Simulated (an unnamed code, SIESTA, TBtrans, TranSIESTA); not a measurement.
# Transport through 2 Zr atoms in a Sn chain

A study of how the conductance of 2 Zr atoms in a Sn chain changes with the level of theory. The current runs along the third cell vector; the first and last atoms are layers of the leads.

Main program and level: SIESTA 5.4.2, TranSIESTA 5.4.2, TBtrans 5.4.2 and the unnamed code; PBE, numerical atomic orbitals (DZP), PseudoDojo norm-conserving files converted to PSML; other levels are named step by step, in the first sound run; inputs show where later runs differ.

### 1. The structure

The cell holds 12 atoms: 10 Sn and 2 Zr. Cell: a = 9.000 Å, b = 9.000 Å, c = 32.587 Å, α = 90.0°, β = 90.0°, γ = 90.0°. Regions: left electrode layer, 3 atoms (3 Sn); scattering region, 6 atoms (4 Sn and 2 Zr); right electrode layer, 3 atoms (3 Sn). Vacuum lies along a and b. The structure's axis is c.

Structure file:

```xyz
12
Lattice="9.0000 0.0000 0.0000 0.0000 9.0000 0.0000 0.0000 0.0000 32.5866" Properties=species:S:1:pos:R:3
Sn    4.5000    4.5000    1.3750
Sn    4.5000    4.5000    4.1250
Sn    4.5000    4.5000    6.8750
Sn    4.5000    4.5000    9.6250
Sn    4.5000    4.5000   12.3750
Zr    4.5000    4.5000   14.9933
Zr    4.5000    4.5000   17.5933
Sn    4.5000    4.5000   20.2116
Sn    4.5000    4.5000   22.9616
Sn    4.5000    4.5000   25.7116
Sn    4.5000    4.5000   28.4616
Sn    4.5000    4.5000   31.2116
```

### 2. One principal layer of the lead

First the electrode alone: a periodic run of one principal layer, saved for the self-energies. Its Fermi level is the reference for all that follows.

File ELEC.fdf:

```
SystemLabel ELEC
NumberOfAtoms 3
NumberOfSpecies 2
%block ChemicalSpeciesLabel
  1 50 Sn
  2 40 Zr
%endblock ChemicalSpeciesLabel
LatticeConstant 1.0 Ang
%block LatticeVectors
  9.000000 0.000000 0.000000
  0.000000 9.000000 0.000000
  0.000000 0.000000 8.250000
%endblock LatticeVectors
AtomicCoordinatesFormat Ang
%block AtomicCoordinatesAndAtomicSpecies
  4.500000 4.500000 1.375000 1
  4.500000 4.500000 4.125000 1
  4.500000 4.500000 6.875000 1
%endblock AtomicCoordinatesAndAtomicSpecies
XC.Functional GGA
XC.Authors PBE
PAO.BasisSize DZP
PAO.EnergyShift 0.01 Ry
PAO.SplitNorm 0.15
Mesh.Cutoff 300 Ry
ElectronicTemperature 300 K
Spin non-polarized
MaxSCFIterations 200
SCF.MustConverge true
SCF.DM.Tolerance 0.0001
SCF.H.Tolerance 0.001 eV
SCF.Mixer.Method Pulay
SCF.Mixer.Weight 0.1
SCF.Mixer.History 10
WriteMullikenPop 1
%block kgrid.MonkhorstPack
  1 0 0 0.0
  0 1 0 0.0
  0 0 38 0.0
%endblock kgrid.MonkhorstPack
Diag.ParallelOverK true
TS.HS.Save true
TS.DE.Save true
```

Started as:

```
> OMP_NUM_THREADS=1 mpirun -n 2 siesta ELEC.fdf > dzp.lead.out
```

What it wrote:

```text
[set-up: chosen lines alone; mixer, timer, moment and ruler lines and repeats of a warning are left out throughout]
                           *  WELCOME TO SIESTA  *
reinit: Reading from file ELEC.fdf
reinit: System Label: ELEC
Semicore shell(s) with 10 electrons included in the valence for Sn
Semicore shell(s) with  8 electrons included in the valence for Zr
%block PAO.Basis                 # Define Basis set
# WARNING: This information might be incomplete!
Sn                    4                    # Species label, number of l-shells
 n=5   0   2                         # n, l, Nzeta
   5.669      4.110
   1.000      1.000
 n=5   1   2                         # n, l, Nzeta
   7.445      5.490
   1.000      1.000
 n=4   2   1                         # n, l, Nzeta
   3.320
   1.000
 n=5   2   1                         # n, l, Nzeta
   7.445
   1.000
Zr                    5                    # Species label, number of l-shells
 n=4   0   1                         # n, l, Nzeta
   3.170
   1.000
 n=5   0   2                         # n, l, Nzeta
   7.890      5.955
   1.000      1.000
 n=4   1   1                         # n, l, Nzeta
   3.633
   1.000
 n=5   1   1                         # n, l, Nzeta
   7.890
   1.000
 n=4   2   2                         # n, l, Nzeta
   6.204      4.343
   1.000      1.000
%endblock PAO.Basis
siesta: System type = chain
initatomlists: Number of atoms, orbitals, and projectors:      3    54    54
redata: Spin configuration                          = none
redata: Mesh Cutoff                                 =   300.0000 Ry
redata: Max. number of SCF Iter                     =      200
Total number of electrons:    42.000000
siesta: k-grid: Number of k-points = 20
Attempting to read DM from file... Failed...
InitMesh: MESH = 96 x 96 x 90 = 829440
InitMesh: Mesh cutoff (required, used) =   300.000   314.456 Ry
[...]
iscf     Eharris(eV)        E_KS(eV)     FreeEng(eV)     dDmax    Ef(eV) dHmax(eV)
   scf:    1    -6428.347236    -6425.369733    -6425.376214  0.934598 -3.579368  2.905500
   scf:    2    -6425.462225    -6425.416461    -6425.423177  0.012536 -3.653554  2.500256
   scf:    3    -6425.656228    -6425.556677    -6425.563325  0.078789 -4.122097  0.125808
   scf:    4    -6425.550716    -6425.553941    -6425.560860  0.009942 -4.211158  0.330492
   scf:    5    -6425.560163    -6425.557450    -6425.564275  0.013406 -4.061419  0.022212
   scf:    6    -6425.557534    -6425.557495    -6425.564283  0.001087 -4.069147  0.014015
   scf:    7    -6425.557494    -6425.557495    -6425.564286  0.000215 -4.066851  0.000928
mix: Pulay -- inversion failed, > SVD [rank/size] 4 / 6
   scf:    8    -6425.557495    -6425.557495    -6425.564286  0.000009 -4.066824  0.000536
SCF Convergence by DM+H criterion
max |DM_out - DM_in|         :     0.0000090189
max |H_out - H_in|      (eV) :     0.0005361978
SCF cycle converged after 8 iterations
[...]
siesta: E_KS(eV) =            -6425.5575
[...]
Max    0.000000    constrained
[...]
siesta: Final energy (eV):
siesta:  Band Struct. =    -845.888632
siesta:       Kinetic =    3835.813000
siesta:       Hartree =    4138.476785
siesta:         Edftu =       0.000000
siesta:       Eso     =       0.000000
siesta:    Ext. field =       0.000000
siesta:         Exch. =   -1695.555005
siesta:         Corr. =    -100.317922
siesta:     Bulk bias =       0.000000
siesta:   Exch.-corr. =   -1795.872928
siesta:  Ion-electron =  -11937.314760
siesta:       Ion-ion =    -666.659592
siesta:       Ekinion =       0.000000
siesta: D3 dispersion =       0.000000
siesta:         Total =   -6425.557495
siesta:         Fermi =      -4.066824
[...]
WARNING: BASIS_ENTHALPY and BASIS_HARRIS_ENTHALPY files are deprecated. They will be removed in future releases.
[...]
Mulliken Atomic Populations:
Atom #   charge [q] valence [e]  Species
     1    -0.000000   14.000000  Sn
     2     0.000000   14.000000  Sn
     3     0.000000   14.000000  Sn
--------------------
 Total     0.000000
[...]
Job completed
Job completed
```

Run time: 6 s. Hardware: 2 MPI ranks of Arm Neoverse V2, shared host; peak memory 0.47 GiB.

Numbers from this step:

| Quantity | Value |
| --- | --- |
| free energy | -6425.5643 eV |
| Fermi energy | -4.067 eV |
| orbitals | 54 |
| largest coupling past the next principal layer | 0 eV |

SIESTA lists orbital radii in bohr. The longest on the lead's atoms, 7.45 bohr, is 3.94 Å, so two such orbitals overlap up to 7.88 Å; the nearest atoms of layers two apart are 11.00 Å apart. The projectors of the pseudopotentials let the Hamiltonian reach a little farther than the overlap.

The open system couples each principal layer to its neighbours alone. The stored Hamiltonian has no element past the next layer.

### 3. The junction at zero bias, case PBE, DZP

This step: PBE, numerical atomic orbitals (DZP), PseudoDojo norm-conserving files converted to PSML; open system by non-equilibrium Green functions (TranSIESTA 5.4.2).

The scattering region is made self-consistent with the leads attached; the density comes from a contour in the complex plane, and the charge is free to flow in or out.

File DEV.fdf:

```
SystemLabel DEV
NumberOfAtoms 12
NumberOfSpecies 2
%block ChemicalSpeciesLabel
  1 50 Sn
  2 40 Zr
%endblock ChemicalSpeciesLabel
LatticeConstant 1.0 Ang
%block LatticeVectors
  9.000000 0.000000 0.000000
  0.000000 9.000000 0.000000
  0.000000 0.000000 32.586600
%endblock LatticeVectors
AtomicCoordinatesFormat Ang
%block AtomicCoordinatesAndAtomicSpecies
  4.500000 4.500000 1.375000 1
  4.500000 4.500000 4.125000 1
  4.500000 4.500000 6.875000 1
  4.500000 4.500000 9.625000 1
  4.500000 4.500000 12.375000 1
  4.500000 4.500000 14.993300 2
  4.500000 4.500000 17.593300 2
  4.500000 4.500000 20.211600 1
  4.500000 4.500000 22.961600 1
  4.500000 4.500000 25.711600 1
  4.500000 4.500000 28.461600 1
  4.500000 4.500000 31.211600 1
%endblock AtomicCoordinatesAndAtomicSpecies
XC.Functional GGA
XC.Authors PBE
PAO.BasisSize DZP
PAO.EnergyShift 0.01 Ry
PAO.SplitNorm 0.15
Mesh.Cutoff 300 Ry
ElectronicTemperature 300 K
Spin non-polarized
MaxSCFIterations 200
SCF.MustConverge true
SCF.DM.Tolerance 0.002
SCF.H.Tolerance 0.03 eV
TS.SCF.DM.Tolerance 0.0001
TS.SCF.H.Tolerance 2.205e-04 Ry
SCF.Mixer.Method Pulay
SCF.Mixer.Weight 0.1
SCF.Mixer.History 10
WriteMullikenPop 1
%block kgrid.MonkhorstPack
  1 0 0 0.0
  0 1 0 0.0
  0 0 5 0.0
%endblock kgrid.MonkhorstPack
%block TS.Elecs
  Left
  Right
%endblock TS.Elecs
%block TS.Elec.Left
  HS ELEC.TSHS
  DM-init bulk
  chemical-potential Left
  semi-inf-direction -A3
  electrode-position 1
  bulk true
  Eta 0.0001 eV
  Out-of-core true
  tbt.Out-of-core false
%endblock TS.Elec.Left
%block TS.Elec.Right
  HS ELEC.TSHS
  DM-init bulk
  chemical-potential Right
  semi-inf-direction +A3
  electrode-position end -1
  bulk true
  Eta 0.0001 eV
  Out-of-core true
  tbt.Out-of-core false
%endblock TS.Elec.Right
%block TS.ChemPots
  Left
  Right
%endblock TS.ChemPots
%block TS.ChemPot.Left
  mu V/2
  contour.eq
    begin
      C-Left
      T-Left
    end
%endblock TS.ChemPot.Left
%block TS.Contour.C-Left
  part circle
  from -70.0 eV + V/2 to -10 kT + V/2
  points 40
  method g-legendre
%endblock TS.Contour.C-Left
%block TS.Contour.T-Left
  part tail
  from prev to inf
  points 10
  method g-fermi
%endblock TS.Contour.T-Left
%block TS.ChemPot.Right
  mu -V/2
  contour.eq
    begin
      C-Right
      T-Right
    end
%endblock TS.ChemPot.Right
%block TS.Contour.C-Right
  part circle
  from -70.0 eV - V/2 to -10 kT - V/2
  points 40
  method g-legendre
%endblock TS.Contour.C-Right
%block TS.Contour.T-Right
  part tail
  from prev to inf
  points 10
  method g-fermi
%endblock TS.Contour.T-Right
TS.Elecs.Neglect.Principal true
TS.Contours.Eq.Pole 2.5 eV
%block TS.Contours.nEq
  neq
%endblock TS.Contours.nEq
%block TS.Contour.nEq.neq
  part line
  from -|V|/2 - 5 kT to |V|/2 + 5 kT
  delta 0.02 eV
  method mid-rule
%endblock TS.Contour.nEq.neq
SaveElectrostaticPotential true
DM.UseSaveDM true
SolutionMethod transiesta
TS.Voltage 0 eV
TS.SCF.dQ.Converge false
TS.Contours.nEq.Eta 0.005 eV
```

Started as:

```
> OMP_NUM_THREADS=1 mpirun -n 2 siesta DEV.fdf > dzp.scf0.out
```

What it wrote:

```text
[set-up: chosen lines alone; mixer, timer, moment and ruler lines and repeats of a warning are left out throughout]
                           *  WELCOME TO SIESTA  *
reinit: Reading from file DEV.fdf
reinit: System Label: DEV
Semicore shell(s) with 10 electrons included in the valence for Sn
Semicore shell(s) with  8 electrons included in the valence for Zr
# WARNING: This information might be incomplete!
siesta: System type = chain
initatomlists: Number of atoms, orbitals, and projectors:     12   218   216
redata: Spin configuration                          = none
redata: Mesh Cutoff                                 =   300.0000 Ry
redata: Max. number of SCF Iter                     =      200
Total number of electrons:   164.000000
siesta: k-grid: Number of k-points = 3
ts: Voltage                                         =    0.0000 Volts
ts: Electronic temperature                          =  300.000000 K
ts: Solution method                                 =    BTD
ts:           >> Electrodes <<
ts: >> Left
ts:   Semi-infinite direction for electrode         = negative wrt. E3
ts:   Chemical shift                                =    0.000000 eV
ts:   Electronic temperature                        =  300.000000 K
ts:   Bulk H, S in electrode region                 =    T
ts: >> Right
ts:   Semi-infinite direction for electrode         = positive wrt. E3
ts:   Chemical shift                                =    0.000000 eV
ts:   Electronic temperature                        =  300.000000 K
ts:   Bulk H, S in electrode region                 =    T
ts:            >> Residual contour <<
ts:    Number of poles                              =   16
ts:          >> Equilibrium contour <<
 Left principal cell is perfect!
 Right principal cell is perfect!
Attempting to read DM, EDM from TSDE file... Failed...
Attempting to read DM from file... Failed...
transiesta: Initialization run using siesta
InitMesh: MESH = 96 x 96 x 360 = 3317760
InitMesh: Mesh cutoff (required, used) =   300.000   314.456 Ry
[...]
iscf     Eharris(eV)        E_KS(eV)     FreeEng(eV)     dDmax    Ef(eV) dHmax(eV)
   scf:    1   -24165.560907   -24162.076928   -24162.094282  1.067451 -3.544151  8.289988
   scf:    2   -24154.112378   -24160.831846   -24160.852084  0.091170 -3.760187  8.381383
   scf:    3   -24161.261902   -24163.156180   -24163.174539  0.063464 -3.634935  5.329416
   scf:    4   -24163.352197   -24163.263150   -24163.281742  0.016285 -3.703853  5.173793
   scf:    5   -24164.159027   -24163.817125   -24163.838630  0.044955 -3.955045  1.782495
   scf:    6   -24163.980340   -24163.923024   -24163.946431  0.033676 -4.157802  0.392487
   scf:    7   -24163.933501   -24163.930165   -24163.952481  0.005411 -4.149215  0.099131
   scf:    8   -24163.929401   -24163.930917   -24163.953571  0.003775 -4.140104  0.278799
   scf:    9   -24163.921149   -24163.930600   -24163.952614  0.006028 -4.121980  0.360291
   scf:   10   -24163.933202   -24163.933165   -24163.955872  0.001658 -4.122475  0.050461
   scf:   11   -24163.931726   -24163.932726   -24163.955718  0.001748 -4.118708  0.101471
   scf:   12   -24163.933193   -24163.932996   -24163.955940  0.000403 -4.119168  0.053425
   scf:   13   -24163.933296   -24163.933164   -24163.956009  0.000194 -4.119038  0.015441
SCF Convergence by DM+H criterion
max |DM_out - DM_in|         :     0.0001940155
max |H_out - H_in|      (eV) :     0.0154413199
SCF cycle converged after 13 iterations
[...]
*  WELCOME TO TRANSIESTA  *
[...]
transiesta: Initializing bulk DM in electrodes.
[...]
transiesta: Charge distribution, target =    164.00000
Total charge                  [Q]  :    163.97215
Device                        [D]  :     78.95030
Left                          [E1] :    40.95418
Left                 / device [C1] :     1.03383
Right                         [E2] :    40.95418
Right                / device [C2] :     1.03383
Other                         [O]  :      1.04582
Excess charge                [dQ]  : -2.78470E-02
ts-q:         D        E1        C1        E2        C2         dQ
ts-q:    79.099    40.954     1.063    40.954     1.063  0.180E+00
[...]
iscf     Eharris(eV)        E_KS(eV)     FreeEng(eV)     dDmax    Ef(eV) dHmax(eV)
ts-scf:    1   -28190.316490   -28188.883201   -28188.883201  0.044669 -4.119038  1.097103
ts-q:    78.541    40.954     1.011    40.954     1.012 -0.482E+00
ts-scf:    2   -28180.172214   -28185.099037   -28185.099037  0.062736 -4.119038  2.398858
ts-q:    78.950    40.954     1.040    40.954     1.040 -0.162E-01
ts-scf:    3   -28190.144325   -28187.666305   -28187.666305  0.034560 -4.119038  0.146236
ts-q:    78.943    40.954     1.039    40.954     1.039 -0.240E-01
ts-scf:    4   -28187.562671   -28187.615812   -28187.615812  0.002739 -4.119038  0.044588
ts-q:    78.945    40.954     1.038    40.954     1.038 -0.250E-01
ts-scf:    5   -28187.543532   -28187.579839   -28187.579839  0.001925 -4.119038  0.025483
ts-q:    78.946    40.954     1.040    40.954     1.039 -0.211E-01
ts-scf:    6   -28187.560786   -28187.569893   -28187.569893  0.009970 -4.119038  0.025214
ts-q:    78.947    40.954     1.039    40.954     1.039 -0.204E-01
ts-scf:    7   -28187.558361   -28187.564053   -28187.564053  0.002525 -4.119038  0.017455
ts-q:    78.946    40.954     1.039    40.954     1.039 -0.222E-01
ts-scf:    8   -28187.523059   -28187.543807   -28187.543807  0.000606 -4.119038  0.012039
ts-q:    78.947    40.954     1.040    40.954     1.040 -0.184E-01
ts-scf:    9   -28187.641646   -28187.592340   -28187.592340  0.001651 -4.119038  0.039597
ts-q:    78.947    40.954     1.039    40.954     1.039 -0.205E-01
ts-scf:   10   -28187.524587   -28187.558784   -28187.558784  0.001306 -4.119038  0.007060
ts-q:    78.947    40.954     1.039    40.954     1.039 -0.216E-01
ts-scf:   11   -28187.540871   -28187.549961   -28187.549961  0.000258 -4.119038  0.009152
ts-q:    78.946    40.954     1.039    40.954     1.039 -0.216E-01
ts-scf:   12   -28187.561579   -28187.555780   -28187.555780  0.000277 -4.119038  0.006204
ts-q:    78.947    40.954     1.039    40.954     1.039 -0.210E-01
ts-scf:   13   -28187.560715   -28187.558167   -28187.558167  0.000053 -4.119038  0.000347
SCF Convergence by DM+H criterion
max |DM_out - DM_in|         :     0.0000529043
max |H_out - H_in|      (eV) :     0.0003466583
     Q(TS) - Q(dev)          :    -0.0209679622
SCF cycle converged after 13 iterations
[...]
siesta: E_KS(eV) =           -24163.8756
[...]
Max    2.852361    constrained
[...]
Max    2.852361    constrained
[...]
transiesta: Charge distribution, target =    164.00000
Total charge                  [Q]  :    163.97903
Device                        [D]  :     78.94660
Left                          [E1] :    40.95418
Left                 / device [C1] :     1.03912
Right                         [E2] :    40.95418
Right                / device [C2] :     1.03912
Other                         [O]  :      1.04582
Excess charge                [dQ]  : -2.09680E-02
[...]
siesta: Final energy (eV):
siesta:  Band Struct. =   -3462.763178
siesta:       Kinetic =   13576.866207
siesta:       Hartree =   15599.344533
siesta:         Edftu =       0.000000
siesta:       Eso     =       0.000000
siesta:    Ext. field =       0.000000
siesta:         Exch. =   -6155.585372
siesta:         Corr. =    -372.315145
siesta:     Bulk bias =       0.000000
siesta:   Exch.-corr. =   -6527.900517
siesta:  Ion-electron =  -44387.203408
siesta:       Ion-ion =   -2424.982427
siesta:       Ekinion =       0.000000
siesta: D3 dispersion =       0.000000
siesta:         Total =  -24163.875613
ts:         E-dN  =       0.000000
ts:     Band Stru =   -1775.366080
ts:       Kinetic =    5909.500584
ts:      Ion-elec =  -40743.520339
ts:         Total =  -28187.558167
siesta:         Fermi =      -4.119038
siesta: Atomic forces (eV/Ang):
siesta:      1    0.000000   -0.000000    0.003802
siesta:      2   -0.000000   -0.000000    0.023182
siesta:      3   -0.000000   -0.000000   -0.024866
siesta:      4   -0.000000   -0.000000    0.342916
siesta:      5   -0.000000   -0.000000   -1.240458
siesta:      6   -0.000000   -0.000000    2.852361
siesta:      7    0.000000    0.000000   -2.852360
siesta:      8    0.000000   -0.000000    1.240456
siesta:      9   -0.000000   -0.000000   -0.342916
siesta:     10    0.000000    0.000000    0.024866
siesta:     11    0.000000   -0.000000   -0.023182
siesta:     12   -0.000000    0.000000   -0.003802
siesta: ----------------------------------------
siesta:    Tot    0.000000   -0.000000    0.000000
[...]
WARNING: BASIS_ENTHALPY and BASIS_HARRIS_ENTHALPY files are deprecated. They will be removed in future releases.
[...]
Mulliken Atomic Populations:
Atom #   charge [q] valence [e]  Species
     1    -0.000000   14.000000  Sn
     2    -0.000341   14.000341  Sn
     3     0.003687   13.996313  Sn
     4    -0.016123   14.016123  Sn
     5     0.024923   13.975077  Sn
     6    -0.001663   12.001663  Zr
     7    -0.001662   12.001662  Zr
     8     0.024923   13.975077  Sn
     9    -0.016123   14.016123  Sn
    10     0.003687   13.996313  Sn
    11    -0.000341   14.000341  Sn
    12     0.000000   14.000000  Sn
--------------------
 Total     0.020968
[...]
dhscf: Vacuum level (max, mean) =    0.009578   -0.182197 eV
[...]
Job completed
Job completed
```

Wall time 47 s (2 MPI ranks); peak memory 0.89 GiB.

Numbers from this step:

| Property | Result |
| --- | --- |
| orbitals | 218 |
| excess charge of the open region | -0.021 e |

The open region is not held to a fixed charge; it ends 0.021 electron under neutrality, which is small. The largest force on an atom between the electrode layers and over 3 Å from them is 2.9 eV/Å, so this geometry lies well off its minimum at this level.

(Continued in part 2 of 4.)

[Logs are printed without paths, hosts, clocks, repeated set-up lines and the standing remarks that a program may print on its own settings, such as how far it seeks lower states.]

[Hosts, paths, dates, database ids (printed as entryN), source tags and the programs' standing remarks are cut or masked in the printed files.]

[The hand estimate by Mott's formula is printed only where it lies within 25 % of the full integral.]
